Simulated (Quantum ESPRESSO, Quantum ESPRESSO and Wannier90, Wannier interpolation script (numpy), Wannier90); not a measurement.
## honeycomb sheet of PSb: intrinsic spin Hall effect

How well does honeycomb sheet of PSb turn a charge current into a spin current?

Main program and level: Quantum ESPRESSO and Wannier90; PBE, plane waves, spinors with spin–orbit coupling; Wannier interpolation.

### Step 1. The starting structure

The cell holds 2 atoms: 1 P and 1 Sb. Cell: a = 3.504 Å, b = 3.504 Å, c = 14.400 Å, α = 90.0°, β = 90.0°, γ = 120.0°. own sheet built from covalent radii, 13 A of vacuum; start for a relaxation. Vacuum lies along c.

 

### Step 2. Coarse relaxation

The built sheet is only a guess, so atoms and in-plane cell are relaxed first, cheaply: no spin–orbit coupling and a coarse mesh. The height of the cell is held.

relax.in

```
&control
  calculation = 'vc-relax', prefix = 'w', outdir = './tmp', pseudo_dir = './pseudo', forc_conv_thr = 2e-03, etot_conv_thr = 1e-5, nstep = 45
/
&system
  ibrav = 0, nat = 2, ntyp = 2
  ecutwfc = 72
  occupations = 'smearing', smearing = 'fd', degauss = 0.003675
/
&electrons
  conv_thr = 1e-09, mixing_beta = 0.4, electron_maxstep = 100
/
&ions
/
&cell
  cell_dofree = '2Dxy', press_conv_thr = 2.0
/
CELL_PARAMETERS angstrom
 3.5035410000 0.0000000000 0.0000000000
 -1.7517710000 3.0341560000 0.0000000000
 0.0000000000 0.0000000000 14.4000000000
ATOMIC_SPECIES
 P 1.0 P.upf
 Sb 1.0 Sb.upf
ATOMIC_POSITIONS crystal
 P 0.3333333300 0.6666666700 0.5486111100
 Sb 0.6666666700 0.3333333300 0.4513888900
K_POINTS automatic
 5 5 1 0 0 0
```

Launch:

```
OMP_NUM_THREADS=1 mpirun -n 4 pw.x -nk 4 -in relax.in > relax.out
```

Output:

```text
[excerpt: banner, timings and solver notes left out]
Program PWSCF v.7.5 starts
     bravais-lattice index     =            0
     lattice parameter (alat)  =       6.6207  a.u.
     unit-cell volume          =    1033.0092 (a.u.)^3
     number of atoms/cell      =            2
     number of atomic types    =            2
     number of electrons       =        20.00
     number of Kohn-Sham states=           14
[...]
Called by electrons:
     Called by c_bands:
     Called by *egterg:
     Called by h_psi:
                                        0.00s GPU  (     796 calls)
     General routines
     Parallel routines
=------------------------------------------------------------------------------=
   JOB DONE.
=------------------------------------------------------------------------------=
=------------------------------------------------------------------------------=
   JOB DONE.
=------------------------------------------------------------------------------=
[key lines of the parts left out:]
!    total energy              =    -195.73210297 Ry
the Fermi energy is    -0.4968 ev
convergence has been achieved in  12 iterations
```

The job ended after 48 s (4 MPI ranks of Arm Neoverse V2, shared host).

Over 9 geometries the lattice constant goes from 3.504 to 3.662 Å and the thickness between the outer atoms from 1.40 to 1.46 Å; the total force ends at 1.0e-4 eV/Å.

### Step 3. Relaxation

A finer mesh and a tighter force limit carry the relaxation on; a new start also renews the basis for the changed cell.

relax.in

```
&control
  calculation = 'vc-relax', prefix = 'w', outdir = './tmp', pseudo_dir = './pseudo', forc_conv_thr = 4e-04, etot_conv_thr = 1e-5, nstep = 45
/
&system
  ibrav = 0, nat = 2, ntyp = 2
  ecutwfc = 72
  occupations = 'smearing', smearing = 'fd', degauss = 0.003675
/
&electrons
  conv_thr = 1e-09, mixing_beta = 0.4, electron_maxstep = 100
/
&ions
/
&cell
  cell_dofree = '2Dxy', press_conv_thr = 0.5
/
CELL_PARAMETERS angstrom
 3.6622720542 0.0000000000 0.0000000000
 -1.8311360271 3.1716206345 0.0000000000
 0.0000000000 0.0000000000 14.4000000000
ATOMIC_SPECIES
 P 1.0 P.upf
 Sb 1.0 Sb.upf
ATOMIC_POSITIONS crystal
 P 0.3333333333 0.6666666667 0.5505922626
 Sb 0.6666666667 0.3333333333 0.4494077374
K_POINTS automatic
 7 7 1 0 0 0
```

Output:

```text
[excerpt: banner, timings and solver notes left out]
[banner, memory and clock lines left out]
     bravais-lattice index     =            0
     lattice parameter (alat)  =       6.9207  a.u.
     unit-cell volume          =    1128.7322 (a.u.)^3
     number of atoms/cell      =            2
     number of atomic types    =            2
     number of electrons       =        20.00
     number of Kohn-Sham states=           14
[...]
total   stress  (Ry/bohr**3)                   (kbar)     P=       -0.16
   0.00000775   0.00000000   0.00000000            1.14        0.00        0.00
  -0.00000000   0.00000775   0.00000000           -0.00        1.14        0.00
   0.00000000  -0.00000000  -0.00001875            0.00       -0.00       -2.76
     XML data file, charge density, pseudopotentials, collected wavefunctions
                                        0.00s GPU  (     669 calls)
                                        0.00s GPU  (     669 calls)
[key lines of the parts left out:]
!    total energy              =    -195.73602908 Ry
the Fermi energy is    -0.6838 ev
convergence has been achieved in  12 iterations
```

Elapsed: 47 s, on 4 MPI ranks.

Over 8 geometries the lattice constant goes from 3.662 to 3.706 Å and the thickness between the outer atoms from 1.46 to 1.45 Å; the total force ends at 0.011 eV/Å.

### Step 4. SCF on spinors

Without spin–orbit coupling the spin Hall conductivity of a non-magnetic crystal vanishes, so the run uses two-component states. It also sets the energy scale for the windows of the Wannier step.

scf.in

```
&control
  calculation = 'scf', prefix = 'w', outdir = './tmp', pseudo_dir = './pseudo'
/
&system
  ibrav = 0, nat = 2, ntyp = 2
  ecutwfc = 68
  occupations = 'smearing', smearing = 'fd', degauss = 0.003675
  nbnd = 29
  noncolin = .true., lspinorb = .true.
/
&electrons
  conv_thr = 1e-09, mixing_beta = 0.4, mixing_mode = 'plain', electron_maxstep = 100
/
CELL_PARAMETERS angstrom
 3.70597599 0.00000000 0.00000000
 -1.85298800 3.20946936 0.00000000
 0.00000000 0.00000000 14.40000000
ATOMIC_SPECIES
 P 1.0 P.upf
 Sb 1.0 Sb.upf
ATOMIC_POSITIONS crystal
 P 0.33333333 0.66666667 0.55018840
 Sb 0.66666667 0.33333333 0.44981160
K_POINTS automatic
 7 7 1 0 0 0
```

Launch:

```
OMP_NUM_THREADS=1 mpirun -n 4 pw.x -nk 4 -in scf.in > scf.out
```

Output:

```text
[excerpt: banner, timings and solver notes left out]
[banner, memory and clock lines left out]
     bravais-lattice index     =            0
     lattice parameter (alat)  =       7.0033  a.u.
     unit-cell volume          =    1155.8326 (a.u.)^3
     number of atoms/cell      =            2
     number of atomic types    =            2
     number of electrons       =        20.00
     number of Kohn-Sham states=           29
     kinetic-energy cutoff     =      68.0000  Ry
     charge density cutoff     =     272.0000  Ry
     scf convergence threshold =      1.0E-09
     mixing beta               =       0.4000
     number of iterations used =            8  plain     mixing
     Exchange-correlation= PBE
                           (   1   4   3   4   0   0   0)
     Non magnetic calculation with spin-orbit
     celldm(1)=   7.003280  celldm(2)=   0.000000  celldm(3)=   0.000000
     celldm(4)=   0.000000  celldm(5)=   0.000000  celldm(6)=   0.000000
     crystal axes: (cart. coord. in units of alat)
               a(1) = (   1.000000   0.000000   0.000000 )
               a(2) = (  -0.500000   0.866025   0.000000 )
               a(3) = (   0.000000   0.000000   3.885616 )
     reciprocal axes: (cart. coord. in units 2 pi/alat)
               b(1) = (  1.000000  0.577350 -0.000000 )
               b(2) = (  0.000000  1.154701  0.000000 )
               b(3) = (  0.000000 -0.000000  0.257359 )
     PseudoPot. # 1 for P  read from file:
     ./pseudo/P.upf
     Pseudo is Norm-conserving + core correction, Zval =  5.0
     Generated using ONCVPSP code by D. R. Hamann
     PseudoPot. # 2 for Sb read from file:
     ./pseudo/Sb.upf
     Pseudo is Norm-conserving + core correction, Zval = 15.0
     Generated using ONCVPSP code by D. R. Hamann
     atomic species   valence    mass     pseudopotential
     P                 5.00     1.00000     P ( 1.00)
     Sb               15.00     1.00000     Sb( 1.00)
      6 Sym. Ops. (no inversion) found
   Cartesian axes
     site n.     atom                  positions (alat units)
         1        P      tau(   1) = (  -0.0000000   0.5773503   2.1378209  )
         2        Sb     tau(   2) = (   0.5000000   0.2886751   1.7477952  )
     number of k points=     8  Fermi-Dirac smearing, width (Ry)=  0.0037
                       cart. coord. in units 2pi/alat
        k(    1) = (   0.0000000   0.0000000   0.0000000), wk =   0.0204082
        k(    2) = (   0.0000000   0.1649572   0.0000000), wk =   0.1224490
[... cut ...]
   -30.6132 -30.6132 -30.5428 -30.5417 -29.3903 -29.3902 -29.3255 -29.3254
   -29.2982 -29.2970 -13.6260 -13.6154  -7.6993  -7.6942  -3.2387  -3.0831
    -2.0598  -2.0069  -1.8230  -1.8125   1.0730   1.1321   2.2661   2.4964
     2.6418   2.7095   3.6875   3.7117   4.0317
          k = 0.0000 0.3299 0.0000 ( 10952 PWs)   bands (ev):
   -30.6101 -30.6100 -30.5428 -30.5413 -29.3855 -29.3850 -29.3275 -29.3272
   -29.2957 -29.2942 -12.8634 -12.8439  -7.9570  -7.9477  -4.8297  -4.6651
    -2.7460  -2.7164  -1.9143  -1.8078   0.1644   0.2606   2.4183   2.5674
     2.9811   3.0122   4.3367   4.3458   4.8090
          k = 0.0000 0.4949 0.0000 ( 10960 PWs)   bands (ev):
   -30.6076 -30.6076 -30.5422 -30.5415 -29.3818 -29.3815 -29.3286 -29.3285
   -29.2928 -29.2922 -11.7890 -11.7711  -9.1759  -9.1646  -4.7539  -4.6558
    -3.2047  -3.1739  -2.6463  -2.5730   0.2498   0.3212   1.6854   1.7555
     2.9553   2.9589   4.4848   4.4926   5.8394
          k = 0.1429 0.2474 0.0000 ( 10923 PWs)   bands (ev):
   -30.6113 -30.6100 -30.5428 -30.5412 -29.3870 -29.3855 -29.3273 -29.3264
   -29.2964 -29.2948 -13.1115 -13.0938  -7.7690  -7.7558  -4.3843  -4.1843
    -3.2023  -3.0175  -1.7999  -1.7271   1.1749   1.2721   2.0897   2.2182
     3.0216   3.1481   4.2057   4.2319   4.5416
          k = 0.1429 0.4124 0.0000 ( 10952 PWs)   bands (ev):
   -30.6093 -30.6066 -30.5426 -30.5413 -29.3834 -29.3803 -29.3298 -29.3275
   -29.2938 -29.2927 -12.1513 -12.1273  -8.6023  -8.5865  -4.8260  -4.6672
    -4.0186  -3.9221  -2.1710  -2.0568   0.8680   0.9447   2.0379   2.0907
     2.7529   2.8777   4.8700   4.9120   5.4827
          k = 0.1429 0.5774 0.0000 ( 10950 PWs)   bands (ev):
   -30.6083 -30.6050 -30.5423 -30.5414 -29.3818 -29.3779 -29.3309 -29.3278
   -29.2922 -29.2918 -11.3163 -11.2966  -9.5537  -9.5472  -4.9288  -4.7581
    -3.8213  -3.6420  -2.8298  -2.7965   0.8661   0.9368   1.9213   2.1973
     2.4492   2.5952   4.6670   4.6910   6.7861
          k = 0.2857 0.4949 0.0000 ( 10943 PWs)   bands (ev):
   -30.6086 -30.6038 -30.5425 -30.5411 -29.3816 -29.3760 -29.3323 -29.3277
   -29.2923 -29.2917 -11.1487 -11.1141  -9.5420  -9.5239  -5.5057  -5.3080
    -3.8772  -3.7153  -2.7461  -2.6429   0.4646   0.5996   2.1726   2.3313
     3.3181   3.4241   5.9643   5.9771   6.2996
     the Fermi energy is    -0.6626 ev
!    total energy              =    -195.67151566 Ry
     estimated scf accuracy    <          7.4E-10 Ry
     smearing contrib. (-TS)   =      -0.00000000 Ry
     internal energy E=F+TS    =    -195.67151566 Ry
     The total energy is F=E-TS. E is the sum of the following terms:
     one-electron contribution =    -418.14599418 Ry
     hartree contribution      =     211.88561678 Ry
     xc contribution           =     -49.46573202 Ry
     ewald contribution        =      60.05459376 Ry
     convergence has been achieved in  11 iterations
     XML data file, charge density, pseudopotentials, collected wavefunctions
                                        0.00s GPU  (     114 calls)
                                        0.00s GPU  (     114 calls)
```

Wall time 25 s (4 MPI ranks); 1.7 min of CPU time.

This step gave:

* Fermi energy: -0.6626 eV

The run, held to time reversal, converged; its Fermi energy lies at -0.66 eV on this program's zero.

### Step 5. States along a path

A path that lies mostly off the mesh serves as the test of the interpolation.

bands.in

```
&control
  calculation = 'bands', prefix = 'w', outdir = './tmp', pseudo_dir = './pseudo', verbosity = 'low'
/
&system
  ibrav = 0, nat = 2, ntyp = 2
  ecutwfc = 68
  occupations = 'smearing', smearing = 'fd', degauss = 0.003675
  nbnd = 29
  noncolin = .true., lspinorb = .true.
/
&electrons
  conv_thr = 1e-09, mixing_beta = 0.4, mixing_mode = 'plain', electron_maxstep = 100, diago_full_acc = .true.
/
CELL_PARAMETERS angstrom
 3.70597599 0.00000000 0.00000000
 -1.85298800 3.20946936 0.00000000
 0.00000000 0.00000000 14.40000000
ATOMIC_SPECIES
 P 1.0 P.upf
 Sb 1.0 Sb.upf
ATOMIC_POSITIONS crystal
 P 0.33333333 0.66666667 0.55018840
 Sb 0.66666667 0.33333333 0.44981160
K_POINTS crystal_b
4
 0.00000000 0.00000000 0.00000000 10
 0.50000000 0.00000000 0.00000000 10
 0.33333333 0.33333333 0.00000000 10
 0.00000000 0.00000000 0.00000000 10
```

Launch:

```
OMP_NUM_THREADS=1 mpirun -n 4 pw.x -nk 4 -in bands.in > bands.out
```

Output:

```text
[excerpt: banner, timings and solver notes left out]
[banner, memory and clock lines left out]
     bravais-lattice index     =            0
     lattice parameter (alat)  =       7.0033  a.u.
     unit-cell volume          =    1155.8326 (a.u.)^3
     number of atoms/cell      =            2
     number of atomic types    =            2
     number of electrons       =        20.00
     number of Kohn-Sham states=           29
     kinetic-energy cutoff     =      68.0000  Ry
     charge density cutoff     =     272.0000  Ry
     Exchange-correlation= PBE
[...]
-1.8778  -1.8227  -1.6010  -1.5527   1.1310   1.1581   1.9077   2.0082
     2.3602   2.4216   3.3966   3.4035   3.7944
          k = 0.0000 0.0000 0.0000 ( 10949 PWs)   bands (ev):
   -30.6144 -30.6144 -30.5422 -30.5422 -29.3923 -29.3923 -29.3245 -29.3245
   -29.2985 -29.2985 -13.8853 -13.8853  -7.7675  -7.7675  -2.0459  -2.0459
    -1.5831  -1.5831  -1.4211  -1.4211   0.8535   0.8535   1.9718   1.9718
     2.3773   2.3773   3.3410   3.3410   3.7448
     XML data file, pseudopotentials, collected wavefunctions
                                        0.00s GPU  (     720 calls)
                                        0.00s GPU  (     720 calls)
```

Elapsed: 84 s, on 4 MPI ranks.

### Step 6. Non-self-consistent run

This interface needs every point of a uniform mesh, without symmetry, and many empty states for the outer window.

nscf.in

```
&control
  calculation = 'nscf', prefix = 'w', outdir = './tmp', pseudo_dir = './pseudo', verbosity = 'low'
/
&system
  ibrav = 0, nat = 2, ntyp = 2
  ecutwfc = 68
  occupations = 'smearing', smearing = 'fd', degauss = 0.003675
  nbnd = 64
  noncolin = .true., lspinorb = .true.
  nosym = .true., noinv = .true.
/
&electrons
  conv_thr = 1e-09, mixing_beta = 0.4, mixing_mode = 'plain', electron_maxstep = 100, diago_full_acc = .true.
/
CELL_PARAMETERS angstrom
 3.70597599 0.00000000 0.00000000
 -1.85298800 3.20946936 0.00000000
 0.00000000 0.00000000 14.40000000
ATOMIC_SPECIES
 P 1.0 P.upf
 Sb 1.0 Sb.upf
ATOMIC_POSITIONS crystal
 P 0.33333333 0.66666667 0.55018840
 Sb 0.66666667 0.33333333 0.44981160
K_POINTS crystal
16
 0.0000000000 0.0000000000 0.0000000000 0.06250000
 0.0000000000 0.2500000000 0.0000000000 0.06250000
 0.0000000000 0.5000000000 0.0000000000 0.06250000
 ... (the rest of the uniform mesh)
```

Launch:

```
OMP_NUM_THREADS=1 mpirun -n 4 pw.x -nk 4 -in nscf.in > nscf.out
```

Output:

```text
[excerpt: banner, timings and solver notes left out]
[banner, memory and clock lines left out]
     bravais-lattice index     =            0
     lattice parameter (alat)  =       7.0033  a.u.
     unit-cell volume          =    1155.8326 (a.u.)^3
     number of atoms/cell      =            2
     number of atomic types    =            2
     number of electrons       =        20.00
     number of Kohn-Sham states=           64
     kinetic-energy cutoff     =      68.0000  Ry
     charge density cutoff     =     272.0000  Ry
[...]
3.3069   3.4558   5.3801   5.4199   6.0291   6.0662   6.1899   6.2127
     6.5100   6.5305   7.1663   7.1864   8.5818   8.6015   8.9658   8.9741
     9.2137   9.2353   9.6906   9.7311  10.1207  10.1295  10.2439  10.2518
    10.8424  10.9412  11.5118  11.5650  12.0497  12.0926  12.2282  12.2296
    12.5712  12.6142  13.1502  13.1596  13.2231  13.2312  13.3864  13.4231
     the Fermi energy is    -0.5881 ev
     (compare with:    -0.6626 eV, computed in scf)
     XML data file, pseudopotentials, collected wavefunctions
                                        0.00s GPU  (     400 calls)
                                        0.00s GPU  (     400 calls)
```

Elapsed: 2.5 min, on 4 MPI ranks.

### Step 7. The interface to Wannier90

Overlaps between neighbouring points give spreads and the position operator; the spin matrices serve the spin current.

pw2wan.in

```
&inputpp
  outdir = './tmp', prefix = 'w', seedname = 'w'
  write_mmn = .true., write_amn = .true., write_spn = .true., spn_formatted = .true.
/
```

Launch:

```
OMP_NUM_THREADS=1 mpirun -n 4 pw2wannier90.x -in pw2wan.in > pw2wannier90.out
```

Output:

```text
[excerpt: banner, timings and solver notes left out]
[banner, memory and clock lines left out]
     Reading nscf_save data
     ./tmp/w.save/
     IMPORTANT: XC functional enforced from input :
     Exchange-correlation= PBE
                           (   1   4   3   4   0   0   0)
     Any further DFT definition will be discarded
     Please, verify this is what you really want
     Reading collected, re-writing distributed wavefunctions
      Spin CASE ( non-collinear )
  Wannier mode is: standalone
  -----------------
  *** Reading nnkp
  -----------------
[...]
-0.000005    0.577353    2.137827  1  1  1    1.000000
[... cut ...]
  *** Compute  A projections
  Number of local k points =       16
  AMN calculated
  ---------------
  *** Compute  M
  ---------------
  Number of local k points =       16
  MMN calculated
  ------------------
  *** Compute  Spin
  ------------------
  Number of local k points =       16
  SPIN calculated
  *** Orbital terms are not computed
  *** SHC terms are not computed
  ----------------
  *** Write bands
  ----------------
  *** Plot info is not printed
  *** Parity info is not printed
  ------------
  *** Stop pp
  ------------
     Internal routines:
     Internal routines:
```

Elapsed: 14 s, on 4 MPI ranks; 57 s of CPU time.

[end of part 1 of 3]

[Logs and program files are shortened in this print: banners, set-up blocks, solver, clock and traceback lines can be left out without a mark of their own.]

[Logs are printed without paths, hosts, clocks, repeated set-up lines and the standing remarks that a program may print on its own settings, such as how far it seeks lower states.]

[Hosts, paths, dates, database ids (printed as entryN), source tags and the programs' standing remarks are cut or masked in the printed files.]

[Where a cell is said to come from a database of computed structures, the database is the Materials Project.]

[Lattice constants of own cells that a recipe calls measured were typed without a cited source.]
